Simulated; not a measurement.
### Au in Cu(111), 2x2: scattering by a point defect

The cell holds 44 atoms: 43 Cu and 1 Au. Its edges and angles: a = 5.112 Å, b = 5.112 Å, c = 23.005 Å, α = 86.8°, β = 93.2°, γ = 120.0°. It derives from Cu. Regions: lead, 24 atoms (24 Cu); scattering region, 20 atoms (19 Cu and 1 Au). The structure is stacked along c, and the current runs across the ab planes.

| Quantity | Value |
| --- | --- |
| method | plane-wave DFT, PBE, PAW files; relaxation with the lead's layers held; PAW set soft_1 (and 2 further levels or steps) |
| program | unnamed code |
| settings of one run | cutoff 420 eV, 5×5×1 k-mesh, Fermi-Dirac occupations, smearing width 0.1 eV, face Cu(111), defect Au, site substitutional, lateral cell 2x2, PAW set soft 1 |
| cost | 3 runs, 11 min in all on 4 threads of Arm Neoverse V2, shared host (the runs of this entry) |
| notes | Spin-orbit coupling is left out, which matters for Au. |
| share of channels that pass, rigid | 0.970 |
| area resistance, rigid | 0.0291 fΩ m² |
| resistivity per at.% from the area resistance, times 3/4, rigid | 0.418 µΩ cm |
| share of channels that pass, relaxed | 0.958 |
| area resistance, relaxed | 0.0397 fΩ m² |
| resistivity per at.% from the area resistance, times 3/4, relaxed | 0.571 µΩ cm |

The plane of defects adds 0.040 fΩ m². Scaled to one atomic per cent that is 0.76 µΩ cm as it stands and 0.57 with the factor 3/4 for isotropic scattering on a spherical Fermi surface. These are rough estimates of the dilute value, not bounds. One Au in each 2x2 cell reflects 4.2 % of the lead's channels.

[Hosts, paths, dates, database ids (printed as entryN), source tags and the programs' standing remarks are cut or masked in the printed files.]
